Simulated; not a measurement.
# Current across vacuum gaps: Be(0001) / 3.5 Å vacuum / Be(0001) and others, part 2 of 2

Aim: how fast does the conductance fall with the vacuum gap, starting from Be(0001) / 3.5 Å vacuum / Be(0001)?

unnamed code; plane-wave DFT, PBE, PAW files; density and current solved under bias between two reservoirs (Landauer), atoms on ideal sites.

So far, voltage drop at 0.25 V (V): step 2 (the sweep at 3.5 Å) 0.194.

**3. The sweep at 4.5 Å, gap 4.5 A, plane to plane**

The gap changes to 4.5 Å.

The cell differs from the one that the last finished run ended in (c 64.083 → 65.083 Å).

input.yaml

```yaml
crystal:
  lattice:
    - [2.2866, 0.0, 0.0]
    - [-1.1433, 1.9802536883, 0.0]
    - [0.0, 0.0, 65.0829]
  atoms:
    - { symbol: Be, position: [0.3333333333, 0.6666666667, 0.1075551335] }
    - { symbol: Be, position: [0.6666666667, 0.3333333333, 0.13508387] }
    - { symbol: Be, position: [0.3333333333, 0.6666666667, 0.1626126064] }
    - { symbol: Be, position: [0.6666666667, 0.3333333333, 0.1901413428] }
    - { symbol: Be, position: [0.3333333333, 0.6666666667, 0.2176700792] }
    - { symbol: Be, position: [0.6666666667, 0.3333333333, 0.2451988157] }
    - { symbol: Be, position: [0.3333333333, 0.6666666667, 0.2727275521] }
    - { symbol: Be, position: [0.6666666667, 0.3333333333, 0.3002562885] }
    - { symbol: Be, position: [0.3333333333, 0.6666666667, 0.3277850249] }
    - { symbol: Be, position: [0.6666666667, 0.3333333333, 0.3553137614] }
    - { symbol: Be, position: [0.3333333333, 0.6666666667, 0.3828424978] }
    - { symbol: Be, position: [0.6666666667, 0.3333333333, 0.4103712342] }
    - { symbol: Be, position: [0.3333333333, 0.6666666667, 0.4378999707] }
    - { symbol: Be, position: [0.6666666667, 0.3333333333, 0.4654287071] }
    - { symbol: Be, position: [0.6666666667, 0.3333333333, 0.5345712929] }
    - { symbol: Be, position: [0.3333333333, 0.6666666667, 0.5621000293] }
    - { symbol: Be, position: [0.6666666667, 0.3333333333, 0.5896287658] }
    - { symbol: Be, position: [0.3333333333, 0.6666666667, 0.6171575022] }
    - { symbol: Be, position: [0.6666666667, 0.3333333333, 0.6446862386] }
    - { symbol: Be, position: [0.3333333333, 0.6666666667, 0.6722149751] }
    - { symbol: Be, position: [0.6666666667, 0.3333333333, 0.6997437115] }
    - { symbol: Be, position: [0.3333333333, 0.6666666667, 0.7272724479] }
    - { symbol: Be, position: [0.6666666667, 0.3333333333, 0.7548011843] }
    - { symbol: Be, position: [0.3333333333, 0.6666666667, 0.7823299208] }
    - { symbol: Be, position: [0.6666666667, 0.3333333333, 0.8098586572] }
    - { symbol: Be, position: [0.3333333333, 0.6666666667, 0.8373873936] }
    - { symbol: Be, position: [0.6666666667, 0.3333333333, 0.86491613] }
    - { symbol: Be, position: [0.3333333333, 0.6666666667, 0.8924448665] }
kpoints:
  mp_grid: { grid: [10, 10, 1] }
hamiltonian:
  xc: pbe
scf:
  occupations: { method: fermi_dirac, width: 0.1 }
  max_iter: 80
output:
  current_voltage:
    leads: [[6, 8], [20, 22]]
    bias: [0.25, 0.5, 1.0]
    kmesh: [22, 22]
    de: 0.036
    electrode_ends: [13, 14]
  write_potential: true
  write_density: true
  volumetric_format: npy
```

Launch:

```
> dft run input.yaml --threads 8 --pin off --max-ram 14336MiB --backend cpu --events-out ev --progress --plain --runs-dir out
```

Numbers of over 12 decimals in the logs are rounded to 6 here.

Log:

```text
[...]
Crystal: 28 atoms, lattice volume = 294.699 Å³
Basis set: ecut = 420 eV, 5725 PW (Γ)
Bands: 56, of which v1, the nominal top of the filled ones, is band 28 counted from 1 (27 counted from 0)
Symmetry: 12 space group operations
[...]
k-points: 14 of 100 (time reversal used)
[...]
k-point 2: bands = [... 24 lower, 1.5463, 1.5618, 3.1411, 3.3990, 3.4026, 3.6507, 6.6429, 6.6788, ... 24 higher]
  k-point 13: bands = [... 24 lower, 4.4819, 4.4824, 4.5318, 4.5319, 4.6920, 4.6924, 4.8403, 4.8440, ... 24 higher]
--- Current–voltage curve ---
[...]
electrodes : end at 30.29 and 34.79 Å
  density    : 77 bands, filled at a thermal energy of 1.000e-1 eV; current at 300 K
[...]
At 0 V the conductance is 1.4227e-7 S, 3.1421e12 S/m².
[key lines of the parts left out:]
SCF converged after 7 iterations
Free energy (F): -2595.123001 eV
Fermi energy:    4.698045 eV
```

It took 43 s on 8 threads of Intel Xeon Platinum 8488C (Sapphire Rapids), shared host; peak memory 1.3 GiB.

Numbers from this step:

```yaml
free_energy: -2595.1230 eV
energy_at_zero_smearing: -2595.0347 eV
fermi_energy: 4.698 eV
conductance_at_0_v: 3.14e12 S/m²
conductance_at_0_v_per_cell: 0.001836 G₀
current_at_0p25_v: 2.72e-8 A
voltage_drop_at_0p25_v: 0.2352 V
current_at_0p5_v: 4.08e-8 A
voltage_drop_at_0p5_v: 0.4841 V
current_at_1_v: 7.36e-8 A
voltage_drop_at_1_v: 0.9846 V
i_v_at_the_lowest_positive_bias_per_cell: 0.001403 G₀
```

Cell area 4.528 Å². Current through one cell, I against bias:

```
bias (V)  current through one cell, I (nA)
   0.000                                 0
   0.250                              27.2
   0.500                              40.8
   1.000                              73.6
```

I/V at 0.25 V is 0.001403 G0 per cell, against 0.02748 at 3.5 Å. The conductance at 0 V is 1.3 times that: the 0 V transmission averaged over ±0.125 eV is 0.0019; the step from there to 0.0014 is the change of the transmission under bias.

**4. Gap of 5.5 Å, plane to plane**

The gap changes to 5.5 Å.

The cell differs from the one that the last finished run ended in (c 65.083 → 66.083 Å).

input.yaml

```yaml
crystal:
  lattice:
    - [2.2866, 0.0, 0.0]
    - [-1.1433, 1.9802536883, 0.0]
    - [0.0, 0.0, 66.0829]
  atoms:
    - { symbol: Be, position: [0.3333333333, 0.6666666667, 0.1059275546] }
    - { symbol: Be, position: [0.6666666667, 0.3333333333, 0.1330397122] }
    - { symbol: Be, position: [0.3333333333, 0.6666666667, 0.1601518698] }
    - { symbol: Be, position: [0.6666666667, 0.3333333333, 0.1872640275] }
    - { symbol: Be, position: [0.3333333333, 0.6666666667, 0.2143761851] }
    - { symbol: Be, position: [0.6666666667, 0.3333333333, 0.2414883427] }
    - { symbol: Be, position: [0.3333333333, 0.6666666667, 0.2686005003] }
    - { symbol: Be, position: [0.6666666667, 0.3333333333, 0.2957126579] }
    - { symbol: Be, position: [0.3333333333, 0.6666666667, 0.3228248155] }
    - { symbol: Be, position: [0.6666666667, 0.3333333333, 0.3499369731] }
    - { symbol: Be, position: [0.3333333333, 0.6666666667, 0.3770491307] }
    - { symbol: Be, position: [0.6666666667, 0.3333333333, 0.4041612883] }
    - { symbol: Be, position: [0.3333333333, 0.6666666667, 0.4312734459] }
    - { symbol: Be, position: [0.6666666667, 0.3333333333, 0.4583856035] }
    - { symbol: Be, position: [0.6666666667, 0.3333333333, 0.5416143965] }
    - { symbol: Be, position: [0.3333333333, 0.6666666667, 0.5687265541] }
    - { symbol: Be, position: [0.6666666667, 0.3333333333, 0.5958387117] }
    - { symbol: Be, position: [0.3333333333, 0.6666666667, 0.6229508693] }
    - { symbol: Be, position: [0.6666666667, 0.3333333333, 0.6500630269] }
    - { symbol: Be, position: [0.3333333333, 0.6666666667, 0.6771751845] }
    - { symbol: Be, position: [0.6666666667, 0.3333333333, 0.7042873421] }
    - { symbol: Be, position: [0.3333333333, 0.6666666667, 0.7313994997] }
    - { symbol: Be, position: [0.6666666667, 0.3333333333, 0.7585116573] }
    - { symbol: Be, position: [0.3333333333, 0.6666666667, 0.7856238149] }
    - { symbol: Be, position: [0.6666666667, 0.3333333333, 0.8127359725] }
    - { symbol: Be, position: [0.3333333333, 0.6666666667, 0.8398481302] }
    - { symbol: Be, position: [0.6666666667, 0.3333333333, 0.8669602878] }
    - { symbol: Be, position: [0.3333333333, 0.6666666667, 0.8940724454] }
kpoints:
  mp_grid: { grid: [10, 10, 1] }
hamiltonian:
  xc: pbe
scf:
  occupations: { method: fermi_dirac, width: 0.1 }
  max_iter: 80
output:
  current_voltage:
    leads: [[6, 8], [20, 22]]
    bias: [0.25, 0.5, 1.0]
    kmesh: [22, 22]
    de: 0.036
    electrode_ends: [13, 14]
  write_potential: true
  write_density: true
  volumetric_format: npy
```

Log:

```text
[...]
Crystal: 28 atoms, lattice volume = 299.227 Å³
Basis set: ecut = 420 eV, 5825 PW (Γ)
Bands: 56, of which v1, the nominal top of the filled ones, is band 28 counted from 1 (27 counted from 0)
Symmetry: 12 space group operations
[...]
k-points: 14 of 100 (time reversal used)
[...]
k-point 13: bands = [... 24 lower, 4.3294, 4.3295, 4.3792, 4.3792, 4.5400, 4.5400, 4.6910, 4.6915, ... 24 higher]
--- Current–voltage curve ---
[...]
electrodes : end at 30.29 and 35.79 Å
  density    : 77 bands, filled at a thermal energy of 1.000e-1 eV; current at 300 K
[...]
+0.25     1.2226e-9          8.1474e-10            1.2226e-9      1.0694e-14     +0.247           1.99e-3           87.9   8
[...]
At 0 V the conductance is 6.7451e-9 S, 1.4896e11 S/m².
[key lines of the parts left out:]
SCF converged after 7 iterations
Free energy (F): -2595.117074 eV
Fermi energy:    4.544967 eV
```

The job ended after 41 s (8 threads; peak memory 1.3 GiB).

Numbers from this step:

- free energy: -2595.1171 eV
- energy at zero smearing: -2595.0301 eV
- Fermi energy: 4.545 eV
- conductance at 0 V: 1.49e11 S/m²
- conductance at 0 V per cell: 8.71e-5 G₀
- current at 0.25 V: 1.22e-9 A
- voltage drop at 0.25 V: 0.2472 V
- current at 0.5 V: 1.79e-9 A
- voltage drop at 0.5 V: 0.4968 V
- current at 1 V: 3.51e-9 A
- voltage drop at 1 V: 0.9948 V
- I/V at the lowest positive bias, per cell: 6.31e-5 G₀

Cell area 4.528 Å². Current through one cell, I against bias:

```
bias (V)  current through one cell, I (nA)
   0.000                                 0
   0.250                              1.22
   0.500                              1.79
   1.000                              3.51
```

I/V at 0.25 V is 6.31e-5 G0 per cell, against 0.001403 at 4.5 Å. The conductance at 0 V is 1.4 times that: the 0 V transmission averaged over ±0.125 eV is 9.2e-5; the step from there to 6.3e-5 is the change of the transmission under bias.

**5. Gap of 6.5 Å, plane to plane**

The gap changes to 6.5 Å.

The cell differs from the one that the last finished run ended in (c 66.083 → 67.083 Å).

input.yaml

```yaml
crystal:
  lattice:
    - [2.2866, 0.0, 0.0]
    - [-1.1433, 1.9802536883, 0.0]
    - [0.0, 0.0, 67.0829]
  atoms:
    - { symbol: Be, position: [0.3333333333, 0.6666666667, 0.1043485001] }
    - { symbol: Be, position: [0.6666666667, 0.3333333333, 0.1310564988] }
    - { symbol: Be, position: [0.3333333333, 0.6666666667, 0.1577644974] }
    - { symbol: Be, position: [0.6666666667, 0.3333333333, 0.184472496] }
    - { symbol: Be, position: [0.3333333333, 0.6666666667, 0.2111804946] }
    - { symbol: Be, position: [0.6666666667, 0.3333333333, 0.2378884932] }
    - { symbol: Be, position: [0.3333333333, 0.6666666667, 0.2645964918] }
    - { symbol: Be, position: [0.6666666667, 0.3333333333, 0.2913044904] }
    - { symbol: Be, position: [0.3333333333, 0.6666666667, 0.318012489] }
    - { symbol: Be, position: [0.6666666667, 0.3333333333, 0.3447204876] }
    - { symbol: Be, position: [0.3333333333, 0.6666666667, 0.3714284862] }
    - { symbol: Be, position: [0.6666666667, 0.3333333333, 0.3981364849] }
    - { symbol: Be, position: [0.3333333333, 0.6666666667, 0.4248444835] }
    - { symbol: Be, position: [0.6666666667, 0.3333333333, 0.4515524821] }
    - { symbol: Be, position: [0.6666666667, 0.3333333333, 0.5484475179] }
    - { symbol: Be, position: [0.3333333333, 0.6666666667, 0.5751555165] }
    - { symbol: Be, position: [0.6666666667, 0.3333333333, 0.6018635151] }
    - { symbol: Be, position: [0.3333333333, 0.6666666667, 0.6285715138] }
    - { symbol: Be, position: [0.6666666667, 0.3333333333, 0.6552795124] }
    - { symbol: Be, position: [0.3333333333, 0.6666666667, 0.681987511] }
    - { symbol: Be, position: [0.6666666667, 0.3333333333, 0.7086955096] }
    - { symbol: Be, position: [0.3333333333, 0.6666666667, 0.7354035082] }
    - { symbol: Be, position: [0.6666666667, 0.3333333333, 0.7621115068] }
    - { symbol: Be, position: [0.3333333333, 0.6666666667, 0.7888195054] }
    - { symbol: Be, position: [0.6666666667, 0.3333333333, 0.815527504] }
    - { symbol: Be, position: [0.3333333333, 0.6666666667, 0.8422355026] }
    - { symbol: Be, position: [0.6666666667, 0.3333333333, 0.8689435012] }
    - { symbol: Be, position: [0.3333333333, 0.6666666667, 0.8956514999] }
kpoints:
  mp_grid: { grid: [10, 10, 1] }
hamiltonian:
  xc: pbe
scf:
  occupations: { method: fermi_dirac, width: 0.1 }
  max_iter: 80
output:
  current_voltage:
    leads: [[6, 8], [20, 22]]
    bias: [0.25, 0.5, 1.0]
    kmesh: [22, 22]
    de: 0.036
    electrode_ends: [13, 14]
  write_potential: true
  write_density: true
  volumetric_format: npy
```

Log:

```text
[...]
Crystal: 28 atoms, lattice volume = 303.755 Å³
Basis set: ecut = 420 eV, 5913 PW (Γ)
Bands: 56, of which v1, the nominal top of the filled ones, is band 28 counted from 1 (27 counted from 0)
Symmetry: 12 space group operations
[...]
k-points: 14 of 100 (time reversal used)
[...]
density    : 77 bands, filled at a thermal energy of 1.000e-1 eV; current at 300 K
[...]
+0.25    5.5877e-11          3.3240e-11           5.5872e-11      7.2557e-14     +0.249           1.65e-3           88.4   7
      +0.5    7.9908e-11          6.7938e-11           7.9888e-11      5.5317e-14     +0.498           3.32e-3           88.5   4
        +1    1.6798e-10          1.3673e-10           1.6768e-10      2.1084e-14     +0.995           6.65e-3           88.8   5
  At 0 V the conductance is 3.1501e-10 S, 6.9568e9 S/m².
[key lines of the parts left out:]
SCF converged after 7 iterations
Free energy (F): -2595.116507 eV
Fermi energy:    4.397096 eV
```

It took 38 s on 8 threads; peak memory 1.3 GiB.

This step gave:

| Property | Result |
| --- | --- |
| free energy | -2595.1165 eV |
| energy at zero smearing | -2595.0296 eV |
| Fermi energy | 4.397 eV |
| conductance at 0 V | 6.96e9 S/m² |
| conductance at 0 V per cell | 4.07e-6 G₀ |
| current at 0.25 V | 5.59e-11 A |
| voltage drop at 0.25 V | 0.2487 V |
| current at 0.5 V | 7.99e-11 A |
| voltage drop at 0.5 V | 0.4975 V |
| current at 1 V | 1.68e-10 A |
| voltage drop at 1 V | 0.9951 V |
| I/V at the lowest positive bias, per cell | 2.88e-6 G₀ |

Cell area 4.528 Å². Table of current through one cell, I by bias:

```
bias (V)  current through one cell, I (pA)
   0.000                                 0
   0.250                              55.9
   0.500                              79.9
   1.000                               168
```

I/V at 0.25 V is 2.88e-6 G0 per cell, against 6.31e-5 at 5.5 Å. The conductance at 0 V is 1.4 times that: the 0 V transmission averaged over ±0.125 eV is 4.3e-6; the step from there to 2.9e-6 is the change of the transmission under bias.

By hand for the two widest gaps: β = ln(6.3e-5/2.9e-6) / (6.5 − 5.5) Å = 3.09 Å⁻¹, and ħ²β²/8m = 0.9525 eV Å² × β² = 9.07 eV.

**6. The ladder**

Times are for 8 threads of Intel Xeon Platinum 8488C (Sapphire Rapids), shared host. Results by setting:

```
no.  gap (A, plane to plane)  I/V at the lowest positive bias, per cell (G₀)  current at 0.25 V (A)  current at 0.5 V (A)  time  memory (GiB)
  1                      3.5                                         0.02748                5.32e-7               8.54e-7  40 s           1.4
  2                      4.5                                        0.001403                2.72e-8               4.08e-8  43 s           1.3
  3                      5.5                                         6.31e-5                1.22e-9               1.79e-9  41 s           1.3
  4                      6.5                                         2.88e-6               5.59e-11              7.99e-11  38 s           1.3
```

The runs together. The transmission per spin at 0 V, zone mean by energy, zero at the Fermi level:

```
energy (eV)     3.5      4.5     5.5     6.5
     -0.288  0.0408  0.00198  8.8e-5  3.9e-6
     -0.252  0.0431  0.00214  9.5e-5  4.2e-6
     -0.216  0.0469  0.00241  1.1e-4  4.7e-6
     -0.180  0.0525  0.00294  1.3e-4  5.6e-6
     -0.144  0.0587  0.00475  2.1e-4  8.7e-6
     -0.108  0.0350  0.00199  9.5e-5  4.5e-6
     -0.072  0.0357  0.00214  1.0e-4  4.9e-6
     -0.036  0.0308  0.00201  9.7e-5  4.5e-6
      0.000  0.0314  0.00166  7.8e-5  3.7e-6
      0.036  0.0319  0.00174  8.3e-5  3.9e-6
      0.072  0.0320  0.00185  8.9e-5  4.1e-6
      0.108  0.0319  0.00198  9.6e-5  4.5e-6
      0.144  0.0316  0.00217  1.1e-4  5.0e-6
      0.180  0.0225   9.7e-4  4.4e-5  2.0e-6
      0.216  0.0234   9.9e-4  4.5e-5  2.0e-6
      0.252  0.0244  0.00102  4.5e-5  2.1e-6
      0.288  0.0256  0.00105  4.6e-5  2.1e-6
```

**7. Results**

* I/V at 0.25 V, gap 3.5 Å: 0.02748 G0 per cell
* I/V at 0.25 V, gap 4.5 Å: 0.001403 G0 per cell
* I/V at 0.25 V, gap 5.5 Å: 6.31e-5 G0 per cell
* I/V at 0.25 V, gap 6.5 Å: 2.88e-6 G0 per cell
* decay constant β over all gaps: 3.06 Å⁻¹
* decay constant β between the two widest gaps: 3.09 Å⁻¹
* apparent barrier ħ²β²/8m from the widest gaps: 9.07 eV

**Reading.** Between the two widest gaps the current (at 0.25 V) falls by a factor of 22 per ångström (β = 3.1 Å⁻¹), an apparent barrier of 9.1 eV. The gaps are counted from plane to plane of nuclei. Over all gaps β is 3.1 Å⁻¹. That is more than any work function: where a lead has no states near the zone centre at the Fermi level, the current comes from states with a large wavevector along the surface, which adds ħ²k²/2m to the barrier. The conductance at 0 V is 1.3 times I/V at 4.5 Å, 1.4 times I/V at 5.5 Å and 1.4 times I/V at 6.5 Å. At 6.5 Å the 0 V transmission averaged over ±0.125 eV is 4.3e-6; the step from there to 2.9e-6 is the change of the transmission under bias. The decay is taken from the current. At 1 V the share of the bias that falls between the cuts in the two leads rises from 88 % at 3.5 Å to 99.5 % at 6.5 Å. On every other k-point the current at 6.5 Å differs by up to 41 % (at 0.25 V), so the mesh isn't converged.

[Logs are printed without paths, hosts, clocks, repeated set-up lines and the standing remarks that a program may print on its own settings, such as how far it seeks lower states.]

[Hosts, paths, dates, database ids (printed as entryN), source tags and the programs' standing remarks are cut or masked in the printed files.]
